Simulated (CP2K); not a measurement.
**Inner-shell spectrum of hydrogen cyanide**

Where do the core excitations of hydrogen cyanide lie (C K and N K edges), and which settings decide that?

Calculated with CP2K 2026.2; linear-response TDDFT with core-valence separation, all-electron GAPW.

Most raw output is cut from this account.

### 1. The structure

Bond lengths: C1–N2 1.160 Å, C1–H3 1.065 Å. Angles: N2–C1–H3 180.0°.

### 2. Relaxing the start structure

The start structure is a rough guess, built from the bonding pattern.

Contents of run.inp:

```
&GLOBAL
  PROJECT mol
  RUN_TYPE GEO_OPT
  PRINT_LEVEL LOW
&END GLOBAL
&MOTION
  &GEO_OPT
    OPTIMIZER BFGS
    MAX_ITER 60
    MAX_FORCE 6.0E-4
    MAX_DR 6.0E-3
    RMS_DR 3.0E-3
  &END GEO_OPT
&END MOTION
&FORCE_EVAL
  &DFT
    BASIS_SET_FILE_NAME BASIS_MOLOPT_UZH
    POTENTIAL_FILE_NAME POTENTIAL_UZH
    CHARGE 0
    &MGRID
      CUTOFF 320
      REL_CUTOFF 40
    &END MGRID
    &SCF
      EPS_SCF 1.0E-6
      MAX_SCF 60
    &END SCF
    &XC
      &XC_FUNCTIONAL PBE
      &END XC_FUNCTIONAL
    &END XC
  &END DFT
  &SUBSYS
    &CELL
      ABC 10 10 10
      PERIODIC XYZ
    &END CELL
    &TOPOLOGY
      &CENTER_COORDINATES
      &END CENTER_COORDINATES
    &END TOPOLOGY
    &COORD
      C    -0.031700   -0.000500    0.000000
      N     1.128200    0.016900    0.000000
      H    -1.096500   -0.016400    0.000000
    &END COORD
    &KIND C
      BASIS_SET TZV2P-MOLOPT-PBE-GTH-q4
      POTENTIAL GTH-PBE-q4
    &END KIND
    &KIND N
      BASIS_SET TZV2P-MOLOPT-PBE-GTH-q5
      POTENTIAL GTH-PBE-q5
    &END KIND
    &KIND H
      BASIS_SET TZV2P-MOLOPT-PBE-GTH-q1
      POTENTIAL GTH-PBE-q1
    &END KIND
  &END SUBSYS
&END FORCE_EVAL
```

Started as:

```
$ OMP_NUM_THREADS=2 cp2k.psmp -i run.inp -o run.out
```

Elapsed: 31 s, on 2 threads of Arm Neoverse V1, shared host; peak memory 0.58 GiB; 55 s of CPU time.

The optimisation converged. Bond lengths (Å): C1–N2 1.160, C–H 1.075.

### 3. C K edge, PBEh(45%), aug-cc-pVTZ

One atom of each bonding pattern is excited: C1 (bonded to N and H).

Contents of run.inp:

```
&GLOBAL
  PROJECT mol
  RUN_TYPE ENERGY
  PRINT_LEVEL LOW
&END GLOBAL
&FORCE_EVAL
  &DFT
    BASIS_SET_FILE_NAME EMSL_BASIS_SETS
    POTENTIAL_FILE_NAME POTENTIAL
    AUTO_BASIS RI_XAS MEDIUM
    CHARGE 0
    &MGRID
      CUTOFF 300
      REL_CUTOFF 50
      NGRIDS 5
    &END MGRID
    &QS
      METHOD GAPW
    &END QS
    &POISSON
      PERIODIC NONE
      PSOLVER WAVELET
    &END POISSON
    &SCF
      SCF_GUESS ATOMIC
      EPS_SCF 1.0E-07
      MAX_SCF 60
    &END SCF
    &XC
      &XC_FUNCTIONAL
        &HYB_GGA_XC_PBEH
          _BETA 0.45
        &END HYB_GGA_XC_PBEH
      &END XC_FUNCTIONAL
      &HF
        FRACTION 0.45
        &MEMORY
          MAX_MEMORY 3000
        &END MEMORY
      &END HF
    &END XC
    &XAS_TDP
      &DONOR_STATES
        DEFINE_EXCITED BY_INDEX
        ATOM_LIST 1
        STATE_TYPES 1s
        N_SEARCH 2
        LOCALIZE
      &END DONOR_STATES
      TAMM_DANCOFF T
      N_EXCITED 30
      GRID C 150 200
      &KERNEL
        RI_REGION 3
        &XC_FUNCTIONAL
          &HYB_GGA_XC_PBEH
            _BETA 0.45
          &END HYB_GGA_XC_PBEH
        &END XC_FUNCTIONAL
        &EXACT_EXCHANGE
          FRACTION 0.45
        &END EXACT_EXCHANGE
      &END KERNEL
    &END XAS_TDP
    &LOCALIZE
    &END LOCALIZE
  &END DFT
  &SUBSYS
    &CELL
      ABC 11 11 11
      PERIODIC NONE
    &END CELL
    &TOPOLOGY
      &CENTER_COORDINATES
      &END CENTER_COORDINATES
    &END TOPOLOGY
    &COORD
      C    -0.028384    0.000191    0.000000
      N     1.131371    0.006625   -0.000000
      H    -1.102987   -0.006816    0.000000
    &END COORD
    &KIND C
      BASIS_SET aug-cc-pVTZ
      POTENTIAL ALL
    &END KIND
    &KIND N
      BASIS_SET aug-cc-pVTZ
      POTENTIAL ALL
    &END KIND
    &KIND H
      BASIS_SET aug-cc-pVTZ
      POTENTIAL ALL
    &END KIND
  &END SUBSYS
&END FORCE_EVAL
```

The job ended after 32 s (2 threads; peak memory 1.3 GiB; 53 s of CPU time).

115 basis functions. The leading line of an atom is its first one with 35 % of the strongest within 2.5 eV of its lowest line over the strength cut. The first lines with a strength over 0.0015, states within 0.01 eV together:

```
                  atom  energy (eV)  states  strength, one atom
C1 (bonded to N and H)       281.82       2              0.1063
                             284.60       1              0.0128
                             286.57       2              0.0185
                             287.62       1              0.0038
                             289.04       2              0.0016
                             291.02       2              0.0231
                             293.20       1              0.0057
```

On this uncorrected scale the thresholds (GW2X ionisation energy less its shift, from the run below) lie at C1 287.3 eV; lines above them are discretised continuum.

Broadened with Gaussians of full width 0.5 eV, alike atoms added (oscillator strength per eV; rows of zeros left out):

```
E (eV)    sum
281.25  0.005
281.50  0.063
281.75  0.187
282.00  0.141
282.25  0.027
282.50  0.001
284.25  0.006
284.50  0.022
284.75  0.018
285.00  0.004
286.00  0.001
286.25  0.011
286.50  0.032
286.75  0.025
287.00  0.005
287.25  0.002
287.50  0.006
287.75  0.006
288.00  0.002
288.75  0.001
289.00  0.003
289.25  0.002
290.50  0.002
290.75  0.019
291.00  0.043
291.25  0.025
291.50  0.004
292.75  0.001
293.00  0.007
293.25  0.010
293.50  0.004
293.75  0.003
294.00  0.018
294.25  0.043
294.50  0.026
294.75  0.004
```

### 4. GW2X correction, C K edge

Changed: GW2X switched on. The orbitals of the earlier run with this functional and basis are copied in, so most of the SCF is skipped.

Edit run.inp of step 3 so:

```diff
@@ -24,3 +24,3 @@
     &SCF
-      SCF_GUESS ATOMIC
+      SCF_GUESS RESTART
       EPS_SCF 1.0E-07
@@ -63,2 +63,4 @@
       &END KERNEL
+      &GW2X
+      &END GW2X
     &END XAS_TDP
```

The job ended after 15 s (2 threads; peak memory 1.3 GiB).

The closing ENERGY line (-92.903 Ha) differs from the SCF total energy (-93.343 Ha); it is printed after the GW2X step and isn't used here.

Against PBEh(45%) in aug-cc-pVTZ, the leading line moves by +5.73 eV, to 287.55 eV.

```
atom  GW2X shift (eV)  core ionisation energy (eV)  leading line (eV)  term value (eV)
  C1             5.73                       293.07             287.55             5.52
```

### 5. N K edge, PBEh(45%), aug-cc-pVTZ

One atom of each bonding pattern is excited: N2 (bonded to C).

Edit run.inp of step 4 so:

```diff
@@ -44,3 +44,3 @@
         DEFINE_EXCITED BY_INDEX
-        ATOM_LIST 1
+        ATOM_LIST 2
         STATE_TYPES 1s
@@ -51,3 +51,3 @@
       N_EXCITED 30
-      GRID C 150 200
+      GRID N 150 200
       &KERNEL
@@ -63,4 +63,2 @@
       &END KERNEL
-      &GW2X
-      &END GW2X
     &END XAS_TDP
```

Wall time 14 s (2 threads); peak memory 1.2 GiB; 21 s of CPU time.

115 basis functions. The leading line of an atom is its first one with 35 % of the strongest within 2.5 eV of its lowest line over the strength cut. The first lines with a strength over 0.0015, states within 0.01 eV together:

```
            atom  energy (eV)  states  strength, one atom
N2 (bonded to C)       395.15       2              0.1166
                       399.52       1              0.0031
                       401.22       1              0.0096
                       402.32       2              0.0118
                       404.65       1              0.0045
                       407.18       1              0.0126
                       407.87       2              0.0195
```

On this uncorrected scale the thresholds (GW2X ionisation energy less its shift, from the run below) lie at N2 401.0 eV; lines above them are discretised continuum.

Broadened with Gaussians of full width 0.5 eV, alike atoms added (oscillator strength per eV; rows of zeros left out):

```
E (eV)    sum
394.50  0.002
394.75  0.038
395.00  0.172
395.25  0.195
395.50  0.055
395.75  0.004
399.25  0.003
399.50  0.007
399.75  0.004
400.00  0.001
400.75  0.002
401.00  0.011
401.25  0.018
401.50  0.008
401.75  0.002
402.00  0.008
402.25  0.021
402.50  0.016
402.75  0.003
403.00  0.001
403.25  0.001
404.25  0.001
404.50  0.006
404.75  0.008
405.00  0.002
406.75  0.003
407.00  0.017
407.25  0.023
407.50  0.016
407.75  0.033
408.00  0.031
408.25  0.007
```

### 6. GW2X correction, N K edge

Changed: GW2X switched on. The orbitals of the earlier run with this functional and basis are copied in, so most of the SCF is skipped.

Edit run.inp of step 5 so:

```diff
@@ -63,2 +63,4 @@
       &END KERNEL
+      &GW2X
+      &END GW2X
     &END XAS_TDP
```

Wall time 14 s (2 threads); peak memory 1.3 GiB.

The closing ENERGY line (-92.903 Ha) differs from the SCF total energy (-93.343 Ha); it is printed after the GW2X step and isn't used here.

Against PBEh(45%) in aug-cc-pVTZ, the leading line moves by +4.05 eV, to 399.20 eV.

```
atom  GW2X shift (eV)  core ionisation energy (eV)  leading line (eV)  term value (eV)
  N2             4.05                       405.07             399.20             5.87
```

### 7. Another functional, C K edge

Changed: functional from PBEh(45%) to PBE0.

Edit run.inp of step 3 so:

```diff
@@ -31,3 +31,2 @@
         &HYB_GGA_XC_PBEH
-          _BETA 0.45
         &END HYB_GGA_XC_PBEH
@@ -35,3 +34,3 @@
       &HF
-        FRACTION 0.45
+        FRACTION 0.25
         &MEMORY
@@ -56,3 +55,2 @@
           &HYB_GGA_XC_PBEH
-            _BETA 0.45
           &END HYB_GGA_XC_PBEH
@@ -60,3 +58,3 @@
         &EXACT_EXCHANGE
-          FRACTION 0.45
+          FRACTION 0.25
         &END EXACT_EXCHANGE
```

Wall time 28 s (2 threads); peak memory 1.3 GiB; 47 s of CPU time.

Against PBEh(45%) in aug-cc-pVTZ, the leading line moves by -5.26 eV, to 276.56 eV; the strength of C1's goes from 0.1063 to 0.0793. The next line of C1 over the strength cut lies 1.89 eV higher, against 2.78.

### 8. Another functional, N K edge

Changed: functional from PBEh(45%) to PBEh(60%).

Edit run.inp of step 5 so:

```diff
@@ -24,3 +24,3 @@
     &SCF
-      SCF_GUESS RESTART
+      SCF_GUESS ATOMIC
       EPS_SCF 1.0E-07
@@ -31,3 +31,3 @@
         &HYB_GGA_XC_PBEH
-          _BETA 0.45
+          _BETA 0.60
         &END HYB_GGA_XC_PBEH
@@ -35,3 +35,3 @@
       &HF
-        FRACTION 0.45
+        FRACTION 0.6
         &MEMORY
@@ -56,3 +56,3 @@
           &HYB_GGA_XC_PBEH
-            _BETA 0.45
+            _BETA 0.60
           &END HYB_GGA_XC_PBEH
@@ -60,3 +60,3 @@
         &EXACT_EXCHANGE
-          FRACTION 0.45
+          FRACTION 0.6
         &END EXACT_EXCHANGE
```

Wall time 30 s (2 threads); peak memory 1.3 GiB; 50 s of CPU time.

Against PBEh(45%) in aug-cc-pVTZ, the leading line moves by +4.62 eV, to 399.77 eV; the strength of N2's goes from 0.1166 to 0.1334. The next line of N2 over the strength cut lies 5.82 eV higher, against 4.37.

### 9. Another functional, C K edge

Changed: functional from PBEh(45%) to PBE.

Edit run.inp of step 3 so:

```diff
@@ -30,12 +30,5 @@
       &XC_FUNCTIONAL
-        &HYB_GGA_XC_PBEH
-          _BETA 0.45
-        &END HYB_GGA_XC_PBEH
+        &PBE
+        &END PBE
       &END XC_FUNCTIONAL
-      &HF
-        FRACTION 0.45
-        &MEMORY
-          MAX_MEMORY 3000
-        &END MEMORY
-      &END HF
     &END XC
@@ -55,9 +48,5 @@
         &XC_FUNCTIONAL
-          &HYB_GGA_XC_PBEH
-            _BETA 0.45
-          &END HYB_GGA_XC_PBEH
+          &PBE
+          &END PBE
         &END XC_FUNCTIONAL
-        &EXACT_EXCHANGE
-          FRACTION 0.45
-        &END EXACT_EXCHANGE
       &END KERNEL
```

It took 30 s on 2 threads; peak memory 0.97 GiB; 49 s of CPU time.

Against PBEh(45%) in aug-cc-pVTZ, the leading line moves by -12.11 eV, to 269.71 eV; the strength of C1's goes from 0.1063 to 0.0449. The next line of C1 over the strength cut lies 0.66 eV higher, against 2.78.

### 10. GW2X on another functional, N K edge

Changed: functional from PBEh(45%) to PBEh(60%) and GW2X switched on. The orbitals of the earlier run with this functional and basis are copied in, so most of the SCF is skipped.

Edit run.inp of step 5 so:

```diff
@@ -31,3 +31,3 @@
         &HYB_GGA_XC_PBEH
-          _BETA 0.45
+          _BETA 0.60
         &END HYB_GGA_XC_PBEH
@@ -35,3 +35,3 @@
       &HF
-        FRACTION 0.45
+        FRACTION 0.6
         &MEMORY
@@ -56,3 +56,3 @@
           &HYB_GGA_XC_PBEH
-            _BETA 0.45
+            _BETA 0.60
           &END HYB_GGA_XC_PBEH
@@ -60,5 +60,7 @@
         &EXACT_EXCHANGE
-          FRACTION 0.45
+          FRACTION 0.6
         &END EXACT_EXCHANGE
       &END KERNEL
+      &GW2X
+      &END GW2X
     &END XAS_TDP
```

Wall time 14 s (2 threads); peak memory 1.3 GiB.

The closing ENERGY line (-92.905 Ha) differs from the SCF total energy (-93.344 Ha); it is printed after the GW2X step and isn't used here.

Against PBEh(45%) in aug-cc-pVTZ, the leading line moves by +2.36 eV, to 397.51 eV. The next line of N2 over the strength cut lies 5.82 eV higher, against 4.37.

```
atom  GW2X shift (eV)  core ionisation energy (eV)  leading line (eV)  term value (eV)
  N2            -2.26                       405.33             397.51             7.82
```

### 11. Another basis, C K edge

Changed: basis from aug-cc-pVTZ to 6-31G*.

Edit run.inp of step 3 so:

```diff
@@ -82,3 +82,3 @@
     &KIND C
-      BASIS_SET aug-cc-pVTZ
+      BASIS_SET 6-31G*
       POTENTIAL ALL
@@ -86,3 +86,3 @@
     &KIND N
-      BASIS_SET aug-cc-pVTZ
+      BASIS_SET 6-31G*
       POTENTIAL ALL
@@ -90,3 +90,3 @@
     &KIND H
-      BASIS_SET aug-cc-pVTZ
+      BASIS_SET 6-31G*
       POTENTIAL ALL
```

It took 14 s on 2 threads; peak memory 0.98 GiB; 22 s of CPU time.

Against PBEh(45%) in aug-cc-pVTZ, the leading line moves by +0.56 eV, to 282.38 eV. The next line of C1 over the strength cut lies 3.20 eV higher, against 2.78.

```
                  atom  energy (eV)  states  strength, one atom
C1 (bonded to N and H)       282.38       2              0.1078
                             285.58       1              0.0162
                             291.52       1              0.0072
                             296.07       2              0.1771
```

### 12. The C K edge level by level

```
           level  exact exchange (%)  C1 (eV)
             PBE                   0   269.71
            PBE0                  25   276.56
       PBEh(45%)                  45   281.82
PBEh(45%) + GW2X                  45   287.55
```

Leading lines.

### 13. The N K edge level by level

```
           level  exact exchange (%)  N2 (eV)
       PBEh(45%)                  45   395.15
       PBEh(60%)                  60   399.77
PBEh(45%) + GW2X                  45   399.20
PBEh(60%) + GW2X                  60   397.51
```

Leading lines.

### 14. Summary of results

```
C 1s ionisation energy, PBEh(45%) + GW2X  : C1 293.07 eV
N 1s ionisation energy, PBEh(45%) + GW2X  : N2 405.07 eV
C K edge, leading lines, PBEh(45%) + GW2X : C1 287.55 eV
N K edge, leading lines, PBEh(45%) + GW2X : N2 399.20 eV
```

What this shows: At the C K edge the leading line of C1 moves from 269.7 eV (PBE) to 281.8 eV (PBEh(45%)); with GW2X it lies at 287.6 eV (PBEh(45%)). With GW2X the ionisation energy of N2 follows the functional less (405.07 and 405.33 eV) than the term value does (5.87 and 7.82 eV). At the N K edge the leading line of N2 moves from 395.1 eV (PBEh(45%)) to 399.8 eV (PBEh(60%)); with GW2X it lies at 399.2 eV (PBEh(45%)) and 397.5 eV (PBEh(60%)). Lines are vertical, at one geometry, with no vibrational structure. GW2X ionisation energies and lines can be off by 1 to 2 eV either way, and a good line position may hide errors that cancel. These values hold no scalar relativity, about 0.1 eV for C 1s. Rydberg lines, and the discretised continuum above threshold, depend on the basis and the box.

[Logs are printed without paths, hosts, clocks, repeated set-up lines and the standing remarks that a program may print on its own settings, such as how far it seeks lower states.]

[Hosts, paths, dates, database ids (printed as entryN), source tags and the programs' standing remarks are cut or masked in the printed files.]
